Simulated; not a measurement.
**Re(0001) / 4.5 Å vacuum / Re(0001): how long must the leads be?**

Aim: the cost and the error of short leads in a biased run of Re(0001) / 4.5 Å vacuum / Re(0001).

Calculated with an electronic-structure code; plane-wave DFT, PBE, PAW files; density and current solved under bias between two reservoirs (Landauer), atoms on ideal sites; PAW set soft_1.

## Step 1: The structure

The cell holds 16 atoms: 16 Re. Its edges and angles: a = 2.761 Å, b = 2.761 Å, c = 49.707 Å, α = 90.0°, β = 90.0°, γ = 120.0°. It derives from Re. Regions: left lead, 8 atoms (8 Re); right lead, 8 atoms (8 Re). Vacuum lies along c.

## Step 2: Leads of 15.6 Å

The density is solved on a 8×8 mesh with one point along the slab's normal, since vacuum closes the cell; the transmission takes a finer 24×24 mesh, because tunnelling weighs small parts of the zone. The current is taken at 300 K, and the energy step of 0.036 eV resolves that Fermi function; the density is filled with the wider smearing of 0.1 eV, which the coarser mesh needs. The outer part of each lead acts as a reservoir. Here each lead spans 15.6 Å between its outer planes; longer leads screen the junction better and cost more bands and plane waves.

Input file input.yaml:

```yaml
crystal:
  lattice:
    - [2.7608, 0.0, 0.0]
    - [-1.3804, 2.3909229348, 0.0]
    - [0.0, 0.0, 49.7074]
  atoms:
    - { symbol: Re, position: [0.3333333333, 0.6666666667, 0.1408241026] }
    - { symbol: Re, position: [0.6666666667, 0.3333333333, 0.1856685323] }
    - { symbol: Re, position: [0.3333333333, 0.6666666667, 0.2305129619] }
    - { symbol: Re, position: [0.6666666667, 0.3333333333, 0.2753573915] }
    - { symbol: Re, position: [0.3333333333, 0.6666666667, 0.3202018211] }
    - { symbol: Re, position: [0.6666666667, 0.3333333333, 0.3650462507] }
    - { symbol: Re, position: [0.3333333333, 0.6666666667, 0.4098906803] }
    - { symbol: Re, position: [0.6666666667, 0.3333333333, 0.4547351099] }
    - { symbol: Re, position: [0.6666666667, 0.3333333333, 0.5452648901] }
    - { symbol: Re, position: [0.3333333333, 0.6666666667, 0.5901093197] }
    - { symbol: Re, position: [0.6666666667, 0.3333333333, 0.6349537493] }
    - { symbol: Re, position: [0.3333333333, 0.6666666667, 0.6797981789] }
    - { symbol: Re, position: [0.6666666667, 0.3333333333, 0.7246426085] }
    - { symbol: Re, position: [0.3333333333, 0.6666666667, 0.7694870381] }
    - { symbol: Re, position: [0.6666666667, 0.3333333333, 0.8143314677] }
    - { symbol: Re, position: [0.3333333333, 0.6666666667, 0.8591758974] }
kpoints:
  mp_grid: { grid: [8, 8, 1] }
hamiltonian:
  xc: pbe
  pseudopotentials: { kind: paw, paw: { folder: soft_1 } }
scf:
  occupations: { method: fermi_dirac, width: 0.1 }
  max_iter: 80
output:
  current_voltage:
    leads: [[3, 5], [11, 13]]
    bias: [0.5]
    kmesh: [24, 24]
    de: 0.036
    electrode_ends: [7, 8]
  write_potential: true
  write_density: true
  volumetric_format: npy
```

Started as:

```sh
$ dft run input.yaml --threads 4 --pin off --max-ram 15360MiB --backend cpu --events-out ev --progress --plain --runs-dir out
```

Numbers of over 12 decimals in the logs are rounded to 6 here.

Output:

```text
Engine: dft, aarch64-unknown-linux-gnu
Pseudopotentials: kind: paw
Pseudopotential: Re, paw, valence charge 15, recommended cutoff 420 eV (normal), soft_1/Re.paw
Functional definition: PBE
  parameter kappa = 0.804
  parameter beta = 0.066725
  exchange = pbe_x(kappa = kappa, mu = beta*pi^2/3)
  correlation = pbe_c(beta = beta)
Crystal: 16 atoms, lattice volume = 328.112 Å³
Basis set: ecut = 420 eV, 6389 PW (Γ)
Bands: 144, of which v1, the nominal top of the filled ones, is band 120 counted from 1 (119 counted from 0)
Symmetry: 12 space group operations
Space group: P-6m2 (ITA 187), of the structure as read, at distance tolerance 6.9e-5 Å
k-points: 10 of 64 (time reversal used)
Non-local potential: Re, projectors of the file, l = 0: 3, l = 1: 2, l = 2: 2, l = 3: 1
PAW form: soft (Blöchl's): semilocal exchange-correlation on the pseudo side does not see the compensation charge
PAW one-centre angular grid: Re, 590 points (default); XC on 64 Gauss nodes
Initial density: superposition of atomic densities (neutral atoms: chi_scale 0, normalization atom)
Initial wavefunctions: pseudopotential atomic-orbital guess
Functional: x = pbe(κ = 0.804, μ = 0.219515), c = pbe(β = 0.066725)
SCF iter   1: F=—  HF=-173909.748860 eV  |F-HF|=—  |Δ(HF+E_count)|=         —  Δρ=5.71e-2  dr2=1.26e2  ethr=3.10e-3  ⟨swp⟩=7.5  Hψ=6022  notcnv=0
preconditioner: auto → LDOS  [metal: Δε(μ)=0.049 eV  Ē_g=5.551 eV  σ=0.100 eV  W_gap=0.12  n_scr=40 (ndim 8)  ℏωp=21.7 eV  f_vac=0.228  D(μ)=12.62/eV (n_scr^D=58)  β→1.0]
SCF iter   2: F=—  HF=-173906.092095 eV  |F-HF|=—  |Δ(HF+E_count)|=    3.66e0  Δρ=3.60e-2  dr2=2.03e1  ethr=3.10e-3  ⟨swp⟩=3.4  Hψ=3395  notcnv=0  defer=34
SCF iter   3: F=—  HF=-173904.405334 eV  |F-HF|=—  |Δ(HF+E_count)|=    1.69e0  Δρ=7.55e-3  dr2=1.15e0  ethr=3.10e-3  ⟨swp⟩=3.0  Hψ=2822  notcnv=0  defer=38
SCF iter   4: F=—  HF=-173904.294054 eV  |F-HF|=—  |Δ(HF+E_count)|=   1.11e-1  Δρ=2.20e-3  dr2=1.25e-1  ethr=4.80e-4  ⟨swp⟩=2.4  Hψ=2457  notcnv=0  defer=38
SCF iter   5: F=—  HF=-173904.290564 eV  |F-HF|=—  |Δ(HF+E_count)|=   3.49e-3  Δρ=1.09e-3  dr2=2.67e-2  ethr=5.21e-5  ⟨swp⟩=2.1  Hψ=2013  notcnv=0  defer=38
SCF iter   6: F=—  HF=-173904.289802 eV  |F-HF|=—  |Δ(HF+E_count)|=   7.62e-4  Δρ=4.01e-4  dr2=1.64e-3  ethr=1.11e-5  ⟨swp⟩=2.4  Hψ=1966  notcnv=0  defer=38
SCF iter   7: F=—  HF=-173904.289567 eV  |F-HF|=—  |Δ(HF+E_count)|=   2.35e-4  Δρ=1.48e-4  dr2=3.78e-4  ethr=6.81e-7  ⟨swp⟩=3.0  Hψ=2680  notcnv=0  defer=38
SCF iter   8: F=—  HF=-173904.289580 eV  |F-HF|=—  |Δ(HF+E_count)|=   1.27e-5  Δρ=8.23e-5  dr2=1.03e-4  ethr=1.57e-7  ⟨swp⟩=2.0  Hψ=1994  notcnv=0  defer=38
SCF iter   9: F=—  HF=-173904.289580 eV  |F-HF|=—  |Δ(HF+E_count)|=   5.30e-7  Δρ=1.95e-5  dr2=1.08e-5  ethr=4.28e-8  ⟨swp⟩=2.0  Hψ=1893  notcnv=0  defer=38
SCF iter  10: F=—  HF=-173904.289875 eV  |F-HF|=—  |Δ(HF+E_count)|=   2.94e-4  Δρ=7.76e-6  dr2=7.39e-7  ethr=4.52e-9  ⟨swp⟩=2.0  Hψ=2003  notcnv=0  defer=38
SCF iter  11: F=-173904.289875 eV  HF=-173904.289875 eV  |F-HF|=1.95e-8  |Δ(HF+E_count)|=   1.29e-7  Δρ=2.60e-6  dr2=2.36e-8  ethr=4.17e-11  ⟨swp⟩=8.5  Hψ=4370  notcnv=0
SCF 1 converged in 11 iterations: F = -173904.289875 eV  dr2 = 2.36e-8
  greatest PAW one-centre occupation: 1.000 electrons in one spin orbital (limit 2), on the Re atom at site 10 (counted from 0), in its partial waves of l = 0
bias +0 V, iteration  1: dr2 2.52e-1 eV, mean Fermi level 15.9802 eV
bias +0 V, iteration  2: dr2 6.45e-3 eV, mean Fermi level 15.9804 eV
bias +0 V, iteration  3: dr2 2.69e-3 eV, mean Fermi level 15.9817 eV
bias +0 V, iteration  4: dr2 8.35e-5 eV, mean Fermi level 15.9821 eV
bias +0 V, iteration  5: dr2 6.29e-6 eV, mean Fermi level 15.9824 eV
bias +0 V, iteration  6: dr2 3.85e-7 eV, mean Fermi level 15.9826 eV
bias +0 V, iteration  7: dr2 5.04e-8 eV, mean Fermi level 15.9827 eV
bias +0.5 V, iteration  1: dr2 2.01e2 eV, mean Fermi level 15.9857 eV
bias +0.5 V, iteration  2: dr2 3.32e1 eV, mean Fermi level 15.9738 eV
bias +0.5 V, iteration  3: dr2 2.87e-1 eV, mean Fermi level 15.9830 eV
bias +0.5 V, iteration  4: dr2 4.50e-2 eV, mean Fermi level 15.9820 eV
bias +0.5 V, iteration  5: dr2 2.05e-3 eV, mean Fermi level 15.9825 eV
bias +0.5 V, iteration  6: dr2 1.26e-4 eV, mean Fermi level 15.9823 eV
bias +0.5 V, iteration  7: dr2 1.49e-5 eV, mean Fermi level 15.9822 eV
bias +0.5 V, iteration  8: dr2 1.41e-6 eV, mean Fermi level 15.9822 eV
bias +0.5 V, iteration  9: dr2 1.81e-7 eV, mean Fermi level 15.9821 eV
bias +0.5 V, iteration 10: dr2 1.31e-8 eV, mean Fermi level 15.9821 eV
transmission: 214 of 2013 steps passed
transmission: 412 of 2013 steps passed
[...]
transmission: 2013 of 2013 steps passed
WARN: The output density's exchange-correlation potential varies sharply where the density is thin. Do not read a vacuum level from v_tot or v_xc, or from such a field of the output density. On a cell that repeats whose density bears no net charge and no dipole along the vacuum's axis use v_es (v_loc + v_h of the components); under efield.dipole_correction with no amplitude use v_es + v_field, which holds any externa [...]
SCF converged after 11 iterations
Free energy (F): -173904.289875 eV
Harris-Foulkes:  -173904.289875 eV  (|F-HF|=1.95e-8)
Internal energy: -173903.761664 eV  (E = F + TS)
E sigma→0 (E₀):  -173904.025770 eV
Entropy (-TS):   -0.528211 eV (-33.013 meV/atom)
Fermi energy:    15.969152 eV
--- Per-component energies (eV) ---
  E_band       = -3072.896083
  E_kinetic    = 8351.462827
  E_local      = -325274.276043  (includes V_loc(G=0)·N_el)
  E_nonlocal   = 1286.272144
  E_hartree    = 159809.393954
  E_xc         = -5696.685749
  E_vxc        = -4630.519484  (∫ρ·V_xc dr)
  E_paw        = -139273.631095  (= ΣΔE_a)
  E_vpaw       = -2424.606244  (= ΣTr[D̂ρ^β])
  E_aug_tail   = 0.000814  (compensation charges beyond the density's cutoff)
  E_ewald      = 126893.701485
  E_smearing   = -0.528211  (= −TS)
  E_closure    = 0.000000  (closes the sum)
  Σ components = -173904.289875   (vs F -173904.289875, Δ=0.00e0)
--- Band table (eV; the first three rows and the last of 10) ---
  k-point 0: bands = [... 116 lower, 14.9504, 14.9504, 14.9510, 14.9510, 14.9927, 15.1273, 15.1273, 15.1276, ... 20 higher]
  k-point 1: bands = [... 116 lower, 15.0159, 15.0162, 15.0423, 15.1021, 15.1467, 15.1988, 15.1994, 15.3964, ... 20 higher]
  k-point 2: bands = [... 116 lower, 15.3329, 15.3336, 15.6870, 15.6882, 16.0727, 16.0741, 16.0929, 16.3387, ... 20 higher]
  k-point 9: bands = [... 116 lower, 15.7712, 15.7769, 15.9236, 15.9308, 16.3089, 16.3209, 17.0612, 17.0837, ... 20 higher]
--- Current–voltage curve ---
  leads      : [3, 5] from 7.00 to 22.60 and [11, 13] from 27.10 to 42.71 Å, reservoirs outside 16.60 and 33.10
  electrodes : end at 22.60 and 27.10 Å
  density    : 210 bands, filled at a thermal energy of 1.000e-1 eV; current at 300 K
  bias (V)   current (A)   every other point   every other energy   edges, levels   drop (V)   electrons moved   misfit (meV)   iterations
        +0      0.0000e0            0.0000e0             0.0000e0        0.0000e0     +0.000            0.00e0         2994.4   7
      +0.5     3.9004e-6           3.0795e-6            3.9149e-6       5.1577e-8     +0.436           3.45e-3         3046.4   10
  At 0 V the conductance is 1.2423e-5 S, 1.8821e14 S/m².
```

Elapsed: 4.7 min, on 4 threads of Arm Neoverse V1, shared host; peak memory 1.8 GiB.

In the SCF lines HF is the Harris–Foulkes energy and dr2 the Hartree energy of the density residual, in eV; the loop may stop once dr2 is under the threshold and the program's other checks hold. Hψ counts applications of the Hamiltonian.

The run finished; it serves as a test, and its numbers are not taken as the result.

## Step 3: Leads of 22.3 Å

Here each lead spans 22.3 Å between its outer planes; longer leads screen the junction better and cost more bands and plane waves.

System of this step: Re(0001) / 4.5 Å vacuum / Re(0001). The cell holds 22 atoms: 22 Re. Its edges and angles: a = 2.761 Å, b = 2.761 Å, c = 63.082 Å, α = 90.0°, β = 90.0°, γ = 120.0°. It derives from Re. Regions: left lead, 11 atoms (11 Re); right lead, 11 atoms (11 Re). Vacuum lies along c.

Input file input.yaml:

```yaml
crystal:
  lattice:
    - [2.7608, 0.0, 0.0]
    - [-1.3804, 2.3909229348, 0.0]
    - [0.0, 0.0, 63.082]
  atoms:
    - { symbol: Re, position: [0.3333333333, 0.6666666667, 0.1109666783] }
    - { symbol: Re, position: [0.6666666667, 0.3333333333, 0.1463032244] }
    - { symbol: Re, position: [0.3333333333, 0.6666666667, 0.1816397705] }
    - { symbol: Re, position: [0.6666666667, 0.3333333333, 0.2169763165] }
    - { symbol: Re, position: [0.3333333333, 0.6666666667, 0.2523128626] }
    - { symbol: Re, position: [0.6666666667, 0.3333333333, 0.2876494087] }
    - { symbol: Re, position: [0.3333333333, 0.6666666667, 0.3229859548] }
    - { symbol: Re, position: [0.6666666667, 0.3333333333, 0.3583225009] }
    - { symbol: Re, position: [0.3333333333, 0.6666666667, 0.393659047] }
    - { symbol: Re, position: [0.6666666667, 0.3333333333, 0.428995593] }
    - { symbol: Re, position: [0.3333333333, 0.6666666667, 0.4643321391] }
    - { symbol: Re, position: [0.3333333333, 0.6666666667, 0.5356678609] }
    - { symbol: Re, position: [0.6666666667, 0.3333333333, 0.571004407] }
    - { symbol: Re, position: [0.3333333333, 0.6666666667, 0.606340953] }
    - { symbol: Re, position: [0.6666666667, 0.3333333333, 0.6416774991] }
    - { symbol: Re, position: [0.3333333333, 0.6666666667, 0.6770140452] }
    - { symbol: Re, position: [0.6666666667, 0.3333333333, 0.7123505913] }
    - { symbol: Re, position: [0.3333333333, 0.6666666667, 0.7476871374] }
    - { symbol: Re, position: [0.6666666667, 0.3333333333, 0.7830236835] }
    - { symbol: Re, position: [0.3333333333, 0.6666666667, 0.8183602295] }
    - { symbol: Re, position: [0.6666666667, 0.3333333333, 0.8536967756] }
    - { symbol: Re, position: [0.3333333333, 0.6666666667, 0.8890333217] }
kpoints:
  mp_grid: { grid: [8, 8, 1] }
hamiltonian:
  xc: pbe
  pseudopotentials: { kind: paw, paw: { folder: soft_1 } }
scf:
  occupations: { method: fermi_dirac, width: 0.1 }
  max_iter: 80
output:
  current_voltage:
    leads: [[4, 6], [15, 17]]
    bias: [0.5]
    kmesh: [24, 24]
    de: 0.036
    electrode_ends: [10, 11]
  write_potential: true
  write_density: true
  volumetric_format: npy
```

Output:

```text
[...]
Crystal: 22 atoms, lattice volume = 416.395 Å³
Basis set: ecut = 420 eV, 8113 PW (Γ)
Bands: 198, of which v1, the nominal top of the filled ones, is band 165 counted from 1 (164 counted from 0)
Symmetry: 12 space group operations
[...]
k-points: 10 of 64 (time reversal used)
[...]
SCF iter   1: F=—  HF=-239127.040751 eV  |F-HF|=—  |Δ(HF+E_count)|=         —  Δρ=5.88e-2  dr2=2.17e2  ethr=3.10e-3  ⟨swp⟩=7.4  Hψ=7958  notcnv=0  defer=5
[...]
SCF iter  12: F=-239120.123709 eV  HF=-239120.123709 eV  |F-HF|=3.67e-9  |Δ(HF+E_count)|=   7.63e-9  Δρ=9.13e-7  dr2=8.59e-9  ethr=3.03e-11  ⟨swp⟩=8.9  Hψ=5707  notcnv=0
SCF 1 converged in 12 iterations: F = -239120.123709 eV  dr2 = 8.59e-9
[...]
bias +0 V, iteration  1: dr2 2.31e-1 eV, mean Fermi level 17.6819 eV
bias +0 V, iteration  2: dr2 2.02e-3 eV, mean Fermi level 17.6814 eV
bias +0 V, iteration  3: dr2 8.84e-4 eV, mean Fermi level 17.6824 eV
bias +0 V, iteration  4: dr2 3.25e-5 eV, mean Fermi level 17.6826 eV
bias +0 V, iteration  5: dr2 1.92e-6 eV, mean Fermi level 17.6829 eV
bias +0 V, iteration  6: dr2 1.62e-7 eV, mean Fermi level 17.6830 eV
bias +0 V, iteration  7: dr2 2.12e-8 eV, mean Fermi level 17.6831 eV
bias +0.5 V, iteration  1: dr2 4.50e2 eV, mean Fermi level 17.6942 eV
bias +0.5 V, iteration  2: dr2 6.79e1 eV, mean Fermi level 17.6773 eV
bias +0.5 V, iteration  3: dr2 1.19e0 eV, mean Fermi level 17.6816 eV
bias +0.5 V, iteration  4: dr2 7.04e-2 eV, mean Fermi level 17.6815 eV
bias +0.5 V, iteration  5: dr2 1.57e-3 eV, mean Fermi level 17.6820 eV
bias +0.5 V, iteration  6: dr2 1.11e-4 eV, mean Fermi level 17.6818 eV
bias +0.5 V, iteration  7: dr2 3.04e-5 eV, mean Fermi level 17.6819 eV
bias +0.5 V, iteration  8: dr2 2.10e-6 eV, mean Fermi level 17.6819 eV
bias +0.5 V, iteration  9: dr2 5.81e-7 eV, mean Fermi level 17.6819 eV
bias +0.5 V, iteration 10: dr2 2.46e-8 eV, mean Fermi level 17.6819 eV
transmission: 256 of 2440 steps passed
transmission: 496 of 2440 steps passed
[...]
transmission: 2440 of 2440 steps passed
[...]
SCF converged after 12 iterations
Free energy (F): -239120.123709 eV
[...]
Internal energy: -239119.433704 eV  (E = F + TS)
E sigma→0 (E₀):  -239119.778706 eV
Entropy (-TS):   -0.690005 eV (-31.364 meV/atom)
Fermi energy:    17.674985 eV
[...]
--- Band table (eV; the first three rows and the last of 10) ---
  k-point 0: bands = [... 161 lower, 16.5993, 16.5993, 16.7449, 16.7449, 16.7453, 16.7453, 16.8579, 16.8824, ... 29 higher]
  k-point 1: bands = [... 161 lower, 16.7372, 16.7375, 16.7928, 16.8423, 16.8931, 16.8936, 16.9168, 16.9592, ... 29 higher]
  k-point 2: bands = [... 161 lower, 17.0275, 17.2796, 17.2804, 17.5573, 17.5583, 17.8050, 17.8535, 17.8545, ... 29 higher]
  k-point 9: bands = [... 161 lower, 17.5287, 17.6217, 17.6262, 17.8239, 17.8302, 18.2008, 18.2110, 18.7897, ... 29 higher]
--- Current–voltage curve ---
[...]
electrodes : end at 29.29 and 33.79 Å
  density    : 292 bands, filled at a thermal energy of 1.000e-1 eV; current at 300 K
[...]
At 0 V the conductance is 1.0944e-5 S, 1.6580e14 S/m².
```

The job ended after 8 min (4 threads; peak memory 3 GiB; 24 min of CPU time).

This step gave:

| Item | Value |
| --- | --- |
| free energy | -239120.1237 eV |
| energy at zero smearing | -239119.7787 eV |
| Fermi energy | 17.67 eV |
| conductance at 0 V | 1.66e14 S/m² |
| conductance at 0 V per cell | 0.1412 G₀ |
| current at 0.5 V | 3.97e-6 A |
| voltage drop at 0.5 V | 0.4419 V |
| cell area | 6.601 Å² |
| I/V at the lowest positive bias, per cell | 0.1026 G₀ |

Cell area 6.601 Å². The current through one cell, I by bias:

```tsv
bias (V)	current through one cell, I (μA)
0.000	0
0.500	3.97
```

Curves for up to five of the biases; the window between the two Fermi levels is ±V/2. The transmission per spin, zone mean by energy, zero at the mean Fermi level; read off at these points:

```tsv
energy (eV)	0 V	0.5 V
-0.540	-	0.128
-0.504	-	0.111
-0.468	-	0.0882
-0.432	-	0.0784
-0.396	-	0.0879
-0.360	-	0.0723
-0.324	-	0.0716
-0.288	0.158	0.0693
-0.252	0.139	0.0705
-0.216	0.106	0.0691
-0.180	0.101	0.109
-0.144	0.0924	0.135
-0.108	0.116	0.128
-0.072	0.136	0.0992
-0.036	0.125	0.0968
0.000	0.130	0.0755
0.036	0.155	0.0926
0.072	0.179	0.0973
0.108	0.187	0.103
0.144	0.176	0.113
0.180	0.179	0.109
0.216	0.205	0.110
0.252	0.217	0.113
0.288	0.224	0.128
0.324	-	0.133
0.360	-	0.115
0.396	-	0.129
0.432	-	0.133
0.468	-	0.148
0.504	-	0.154
0.540	-	0.148
```

The open channels of the leads at 0 V, zone mean by energy, zero at the Fermi level:

```tsv
energy (eV)	channels left	channels right
-0.288	1.42	1.42
-0.252	1.39	1.39
-0.216	1.39	1.39
-0.180	1.44	1.44
-0.144	1.36	1.36
-0.108	1.30	1.30
-0.072	1.31	1.31
-0.036	1.28	1.28
0.000	1.26	1.26
0.036	1.27	1.27
0.072	1.33	1.33
0.108	1.29	1.29
0.144	1.29	1.29
0.180	1.28	1.28
0.216	1.32	1.32
0.252	1.34	1.34
0.288	1.34	1.34
```

Table of Hartree potential energy less that at 0 V, planar mean, 0.5 V by z:

```tsv
z (Å)	Hartree potential energy less that at 0 V, planar mean, 0.5 V (eV)
0	-0.00242
2	0.0953
4	0.192
6	0.250
8	0.248
10	0.248
12	0.247
14	0.246
16	0.240
18	0.233
20	0.229
22	0.214
24	0.213
26	0.198
28	0.198
30	0.184
32	-0.0752
34	-0.141
36	-0.204
38	-0.206
40	-0.211
42	-0.228
44	-0.232
46	-0.236
48	-0.245
50	-0.248
52	-0.250
54	-0.251
56	-0.251
58	-0.237
60	-0.152
62	-0.0552
```

The biased cycles converged, and the potential of a lead differs from one period to the next by at most 116 meV, more than the few hundredths of an eV wanted.

[end of part 1 of 2]

[Logs are printed without paths, hosts, clocks, repeated set-up lines and the standing remarks that a program may print on its own settings, such as how far it seeks lower states.]

[Hosts, paths, dates, database ids (printed as entryN), source tags and the programs' standing remarks are cut or masked in the printed files.]
